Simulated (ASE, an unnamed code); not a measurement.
# A ladder of settings on fluorite-type CaF2, an end member of the CaF2–CdF2 series (96 atoms)

One fixed geometry of fluorite-type CaF2, an end member of the CaF2–CdF2 series (96 atoms) is solved on a ladder of settings. A setting counts as converged where the r.m.s. difference of forces stays under 1 % of the r.m.s. force.

Main program and level: unnamed code; Kohn-Sham DFT, PBE, PAW (set soft_2), plane waves.

This is a report of a sequence of runs, with most program output left out.

### Step 1. Starting point

The cell holds 96 atoms: 32 Ca and 64 F. Its edges and angles: a = 10.926 Å, b = 10.926 Å, c = 10.926 Å, α = 90.0°, β = 90.0°, γ = 90.0°. It derives from CaF2 (fluorite-type), repeated 2×2×2. Fluorite-type CaF2, 2 x 2 x 2 conventional cells, 0 of 32 Ca sites given to Cd at random (x = 0.000), lattice by Vegard's rule (a = 5.463 Å); every coordinate displaced by a Gaussian of 0.09 Å.

Limits known from the start: The Brillouin zone is sampled at Γ only, in a cell whose shortest periodic width is 11 Å.

### Step 2. Plane-wave single point

The first run fixes the reference, at a cutoff of 420 eV.

Contents of input.yaml:

```yaml
crystal:
  lattice:
    - [10.926, 0.0, 0.0]
    - [0.0, 10.926, 0.0]
    - [0.0, 0.0, 10.926]
  atoms:
    - { symbol: Ca, position: [0.99784, 0.9958, 0.99436] }
    - { symbol: F, position: [0.12149, 0.12206, 0.12149] }
    - { symbol: F, position: [0.36892, 0.37627, 0.37206] }
    - { symbol: Ca, position: [0.99109, 0.24037, 0.23881] }
    - { symbol: F, position: [0.14013, 0.37773, 0.38027] }
    - { symbol: F, position: [0.36478, 0.1243, 0.14662] }
    - { symbol: Ca, position: [0.25046, 0.00269, 0.24397] }
    - { symbol: F, position: [0.39035, 0.1281, 0.36252] }
    - { symbol: F, position: [0.12034, 0.38615, 0.12989] }
    - { symbol: Ca, position: [0.25597, 0.24727, 0.98747] }
    - { symbol: F, position: [0.3677, 0.36035, 0.1277] }
    - { symbol: F, position: [0.11486, 0.11494, 0.3795] }
    - { symbol: Ca, position: [0.00576, 0.01052, 0.50083] }
    - { symbol: F, position: [0.13183, 0.12789, 0.62748] }
    - { symbol: F, position: [0.36189, 0.36524, 0.88156] }
    - { symbol: Ca, position: [0.00686, 0.24085, 0.76355] }
    - { symbol: F, position: [0.11578, 0.36653, 0.87479] }
    - { symbol: F, position: [0.37138, 0.11479, 0.62486] }
    - { symbol: Ca, position: [0.2495, 0.01199, 0.75573] }
    - { symbol: F, position: [0.37974, 0.11988, 0.8797] }
    - { symbol: F, position: [0.13226, 0.37534, 0.62428] }
    - { symbol: Ca, position: [0.2437, 0.25464, 0.50401] }
    - { symbol: F, position: [0.36793, 0.37832, 0.62572] }
    - { symbol: F, position: [0.12784, 0.11576, 0.88737] }
    - { symbol: Ca, position: [0.99983, 0.50107, 0.99978] }
    - { symbol: F, position: [0.13423, 0.62655, 0.12433] }
    - { symbol: F, position: [0.36604, 0.87568, 0.38022] }
    - { symbol: Ca, position: [0.00968, 0.74154, 0.26105] }
    - { symbol: F, position: [0.12277, 0.87318, 0.35776] }
    - { symbol: F, position: [0.36551, 0.61172, 0.12315] }
    - { symbol: Ca, position: [0.24471, 0.50499, 0.24595] }
    - { symbol: F, position: [0.36756, 0.62877, 0.37719] }
    - { symbol: F, position: [0.12423, 0.88926, 0.11382] }
    - { symbol: Ca, position: [0.25767, 0.75694, 0.99985] }
    - { symbol: F, position: [0.36847, 0.86659, 0.11475] }
    - { symbol: F, position: [0.11492, 0.64782, 0.36898] }
    - { symbol: Ca, position: [0.00282, 0.49257, 0.4913] }
    - { symbol: F, position: [0.13205, 0.62357, 0.61967] }
    - { symbol: F, position: [0.37562, 0.8596, 0.88014] }
    - { symbol: Ca, position: [0.99788, 0.74325, 0.75951] }
    - { symbol: F, position: [0.13078, 0.87736, 0.86099] }
    - { symbol: F, position: [0.38576, 0.63714, 0.61784] }
    - { symbol: Ca, position: [0.24977, 0.50074, 0.742] }
    - { symbol: F, position: [0.37553, 0.63606, 0.87021] }
    - { symbol: F, position: [0.13785, 0.88334, 0.62396] }
    - { symbol: Ca, position: [0.25375, 0.7557, 0.49464] }
    - { symbol: F, position: [0.3723, 0.88183, 0.63617] }
    - { symbol: F, position: [0.11473, 0.6131, 0.87494] }
    - { symbol: Ca, position: [0.49672, 0.00656, 0.99869] }
    - { symbol: F, position: [0.62039, 0.12588, 0.12757] }
    - { symbol: F, position: [0.87143, 0.39776, 0.36872] }
    - { symbol: Ca, position: [0.49964, 0.24063, 0.25278] }
    - { symbol: F, position: [0.62091, 0.36887, 0.37544] }
    - { symbol: F, position: [0.87635, 0.12553, 0.13093] }
    - { symbol: Ca, position: [0.74391, 0.99809, 0.24215] }
    - { symbol: F, position: [0.86032, 0.12216, 0.37714] }
    - { symbol: F, position: [0.63176, 0.37305, 0.12572] }
    - { symbol: Ca, position: [0.74971, 0.2366, 0.99846] }
    - { symbol: F, position: [0.87485, 0.36184, 0.1167] }
    - { symbol: F, position: [0.61243, 0.12314, 0.36816] }
    - { symbol: Ca, position: [0.49619, 0.99812, 0.50348] }
    - { symbol: F, position: [0.61604, 0.1035, 0.63732] }
    - { symbol: F, position: [0.87809, 0.36124, 0.89006] }
    - { symbol: Ca, position: [0.5077, 0.23961, 0.73423] }
    - { symbol: F, position: [0.63754, 0.36724, 0.87616] }
    - { symbol: F, position: [0.87734, 0.12511, 0.62402] }
    - { symbol: Ca, position: [0.74703, 0.99732, 0.74835] }
    - { symbol: F, position: [0.87416, 0.13198, 0.87111] }
    - { symbol: F, position: [0.61051, 0.36498, 0.63053] }
    - { symbol: Ca, position: [0.74848, 0.26018, 0.48455] }
    - { symbol: F, position: [0.88708, 0.35935, 0.62495] }
    - { symbol: F, position: [0.62557, 0.12226, 0.86561] }
    - { symbol: Ca, position: [0.50322, 0.50059, 0.99209] }
    - { symbol: F, position: [0.62596, 0.60884, 0.14376] }
    - { symbol: F, position: [0.86594, 0.86143, 0.37674] }
    - { symbol: Ca, position: [0.50157, 0.74964, 0.24241] }
    - { symbol: F, position: [0.64155, 0.88358, 0.38451] }
    - { symbol: F, position: [0.86695, 0.62234, 0.13261] }
    [... 12 atom lines left out ...]
    - { symbol: Ca, position: [0.7594, 0.50497, 0.75303] }
    - { symbol: F, position: [0.86936, 0.62682, 0.88031] }
    - { symbol: F, position: [0.62566, 0.88553, 0.61254] }
    - { symbol: Ca, position: [0.75454, 0.75079, 0.49067] }
    - { symbol: F, position: [0.87039, 0.87526, 0.6224] }
    - { symbol: F, position: [0.62958, 0.61927, 0.87473] }
kpoints:
  mp_grid: { grid: [1, 1, 1] }
hamiltonian:
  xc: pbe
scf:
  occupations: { method: fermi_dirac, width: 0.025 }
output:
  forces: true
  stress: true
  populations: true
  dos:
    method: { smearing: { sigma: 0.15 } }
    de: 0.1
    projected: { site_lists: { Ca: [Ca], F: [F] } }
  eigenvalues: true
  write_density: true
  write_potential: true
  volumetric_format: npy
  elf: true
```

The run is started by

```
> dft run input.yaml --threads 8 --pin off --max-ram 15872MiB --backend cpu --events-out ev --progress --plain --runs-dir out
```

Elapsed: 17 s, on 8 threads of Arm Neoverse V1, shared host; peak memory 1.9 GiB; 2.1 min of CPU time.

Numbers from this run:

```yaml
free_energy: -110066.1036 eV
free_energy_per_atom: -1146.5219 eV/atom
scf_cycles: 8
pressure: 4.79 GPa
r_m_s_force_component: 0.7614 eV/Å
longest_force: 3.938 eV/Å
fermi_energy: 7.23 eV
spacing_of_highest_filled_and_lowest_empty_level: 6.343 eV
spilling_of_the_projection: 0.008792
```

The r.m.s. force component of 0.76 eV/Å and the pressure of 4.8 GPa set the scale for the differences below.

### Step 3. Functional revPBE

This functional strengthens the gradient correction of exchange, which tends to weaken binding against PBE.

This step: Kohn-Sham DFT, revPBE, PAW (set soft_2), plane waves (unnamed code).

Edit input.yaml of step 2 so:

```diff
@@ -10,3 +10,3 @@
 hamiltonian:
-  xc: pbe
+  xc: revpbe
 scf:
@@ -22,5 +22 @@
   eigenvalues: true
-  write_density: true
-  write_potential: true
-  volumetric_format: npy
-  elf: true
```

Wall time 17 s (8 threads); peak memory 1.9 GiB.

Forces differ from the reference by 19 meV/Å r.m.s., 2.5 % of their size; the pressure by +3.2 GPa and the gap by +0.26 eV.

### Step 4. Support functions medium

With localised support functions most steps grow linearly with size, though the diagonalisation grows faster unless the density matrix is cut; this run measures error and cost at this size. Besides, the program derives a nominal cutoff of 631 eV for this run, against the reference's 420.

This step: Kohn-Sham DFT, PBE, PAW (set soft_2), localised support functions (medium) (unnamed code).

input.yaml, the sections that differ from step 3:

```yaml
hamiltonian:
  xc: pbe
scf:
  occupations: { method: fermi_dirac, width: 0.025 }
  eigensolver: { kind: { support_functions: { accuracy: medium } } }
  max_iter: 150
output:
  forces: true
  stress: true
  populations: true
  dos:
    method: { smearing: { sigma: 0.1 } }
    de: 0.1
    projected: { site_lists: { Ca: [Ca], F: [F] } }
  eigenvalues: true
# crystal, kpoints: as in step 3
```

Run time: 2.2 min. Hardware: 8 threads; peak memory 4.6 GiB.

The program notes that the band table was not solved further than the SCF left it and it switched symmetry off.

Keys that differ from the reference: support_functions.accuracy = "medium" and scf.max_iter = 150.

Forces differ from the reference by 0.57 meV/Å r.m.s., 0.074 % of their size, well within a tolerance of 1 %; the energy by -5.2 meV/atom. It took 2.2 min and 13 cycles; the reference's time can't be set against it, since the two runs asked for unlike analyses.

### Step 5. Accuracy high

The program's preset is set to high. The cutoff stays at 420 eV, so this doesn't test the plane-wave basis.

This step: Kohn-Sham DFT, PBE, PAW (set soft_2), plane waves (unnamed code).

Edit input.yaml of step 4 so:

```diff
@@ -13,4 +13,2 @@
   occupations: { method: fermi_dirac, width: 0.025 }
-  eigensolver: { kind: { support_functions: { accuracy: medium } } }
-  max_iter: 150
 output:
@@ -24 +22,2 @@
   eigenvalues: true
+accuracy: high
```

Run time: 20 s. Hardware: 8 threads; peak memory 2.1 GiB; 2.5 min of CPU time.

Forces differ from the reference by 0.01 meV/Å r.m.s., 0.0013 % of their size, well within a tolerance of 1 %.

### Step 6. Cutoff 500 eV

A higher cutoff tests whether the basis of the reference is converged. It goes from 420 to 500 eV.

Edit input.yaml of step 5 so:

```diff
@@ -22,2 +22,3 @@
   eigenvalues: true
-accuracy: high
+basis:
+  ecutwfc: "500 eV"
```

It took 19 s on 8 threads; peak memory 2.4 GiB; 2.4 min of CPU time.

Forces differ from the reference by 0.35 meV/Å r.m.s., 0.046 % of their size, well within a tolerance of 1 %; the energy by -2.8 meV/atom.

### Step 7. Another try, on a changed input

A doubtful change is made on purpose, to see how the program answers.

This step: Kohn-Sham DFT, PBE+U, PAW (set soft_2), plane waves (unnamed code).

input.yaml, the sections that differ from step 6:

```yaml
hamiltonian:
  xc: pbe
  hubbard: { sites: [{ species: Ca, l: p, u_eff: 20.0 }] }
scf:
  occupations: { method: fermi_dirac, width: 0.025 }
  max_iter: 75
output:
  forces: true
# crystal, kpoints: as in step 6
# basis: removed
```

Elapsed: 17 s, on 8 threads; peak memory 2 GiB.

The run converged on the changed input; its numbers don't describe the system as set up.

The fault in the input: an enormous U (hamiltonian.hubbard = {"sites": [{"species": "Ca", "l": "p", "u_eff": 20.0}]}). The fix is to take out hamiltonian.hubbard.

How far it lies from the reference, the plane-wave single point:

```
r.m.s. difference of force components : 118.8 meV/Å
longest difference of force vectors   : 427.7 meV/Å
force difference over r.m.s. force    : 15.6 %
```

### Step 8. The ladder side by side

Each row is set against the plane-wave reference (Kohn-Sham DFT, PBE, PAW (set soft_2), plane waves; r.m.s. force component 0.761 eV/Å). Energies are set beside the reference only for runs with its functional, potentials and electron count. The program adds a Pulay correction for the finite basis to its stress, so pressure follows the cutoff otherwise than in a code without one. Times are for 8 threads of Arm Neoverse V1, shared host. The reference's time includes ELF and grids, which some other runs skip.

```csv
run,"Δ force, r.m.s. (meV/Å)",share of r.m.s. force (%),Δ energy (meV/atom),Δ pressure (GPa),Δ gap (eV),cycles,time,host memory (GiB)
reference,-,-,-,-,-,8,17 s,1.9
functional revPBE,18.7,2.45,-,3.17,0.265,9,17 s,1.9
support functions medium,0.567,0.0744,-5.16,-0.0104,-0.0021,13,2.2 min,4.6
accuracy high,0.01,0.0013,0,0,0,10,20 s,2.1
cutoff 500 eV,0.35,0.046,-2.76,0.0065,-2.0e-4,8,19 s,2.4
```

### Step 9. What the reference run shows

The comparisons rest on this run, so its electronic structure is set out here.

Length of the force by element:

```csv
element,coordination,atoms,mean length of the force (eV/Å),spread,least,most
Ca,all,32,1.36,0.638,0.562,3.94
F,all,64,1.04,0.622,0.143,3.68
```

Löwdin charges by element (they lack the spilled electrons, 0.070 e an atom on average):

```csv
element,coordination,atoms,mean charge (e),spread,least,most
Ca,all,32,1.74,0.0018,1.74,1.75
F,all,64,-0.766,0.002,-0.770,-0.758
```

States in the cell by windows of 1 eV, zero at the Fermi level; the larger projections on atomic orbitals stand beside the total:

```csv
from (eV),to (eV),total,F p
-18,-8,0.0,0.0
-8,-7,0.9,0.8
-7,-6,64.4,60.9
-6,-5,147.8,141.5
-5,-4,120.1,117.0
-4,-3,50.7,49.9
-3,-2,0.1,0.1
-2,2,0.0,0.0
2,3,0.2,0.0
3,4,8.4,0.3
4,5,46.0,1.4
```

Between -26 and -18 eV lie 320 more states.

The stored curve holds about 704 of the 768 electrons; the rest, give or take the few that broadening carries across the Fermi level, lie in deeper levels below its range.

The levels nearest the highest filled one (over half full), pooled over k-points and spins:

```csv
level less the highest filled one (eV),occupation
-0.369,2
-0.333,2
-0.276,2
-0.232,2
-0.123,2
0,2
6.34,0
6.99,0
7.06,0
7.17,0
7.21,0
7.29,0
```

Valence density in the ac plane at fractional y = 0.115, with atoms of F within 0.2 Å of it. It is the smooth field of the valence electrons, not physical close to the nuclei.

Ten even steps from '_' (0 e/Å³) to '@' (11 e/Å³), each cell a mean:
```
______________________________________________________________
______--==..__________::::____________....__________....______
____..##@@--________::%%%%::________--##++..______..==##--____
______::--..________..====..________--##++..________--++::____
______________________________________..______________________
______________________________________________________________
______________________________________________________________
______..::..________..::..__________::--::__________..::..____
____..++%%==________--%%##..______..**@@==__________==%%==____
______--++::________::**==..________::--..__________--**--____
______________________________________________________________
______________________________________________________________
______________________________________________________________
____..::::______________..__________....____________::::______
____--@@##..________..==**--______..**##--________::%%##::____
____::++==..________..==##--______..++##--________..++==..____
______________________....____________..______________________
______________________________________________________________
______________________________________________________________
______....__________::++--__________..::..__________..::..____
____::####::________==@@++..________++@@++..______..++@@==____
____..++**..________..::..__________--++--__________::==::____
______________________________________________________________
______________________________________________________________
```
Columns run along a (10.9 Å), rows up along c (10.9 Å). Atoms in or near the plane, at fractional coordinates: F at (0.12, 0.12), F at (0.36, 0.15), F at (0.39, 0.36), F at (0.11, 0.38), F at (0.13, 0.63), F at (0.37, 0.62), F at (0.38, 0.88), F at (0.13, 0.89), F at (0.62, 0.13), F at (0.88, 0.13), F at (0.86, 0.38), F at (0.61, 0.37), F at (0.62, 0.64), F at (0.88, 0.62) and more.

[end of part 1 of 2]

[Logs are printed without paths, hosts, clocks, repeated set-up lines and the standing remarks that a program may print on its own settings, such as how far it seeks lower states.]

[Hosts, paths, dates, database ids (printed as entryN), source tags and the programs' standing remarks are cut or masked in the printed files.]
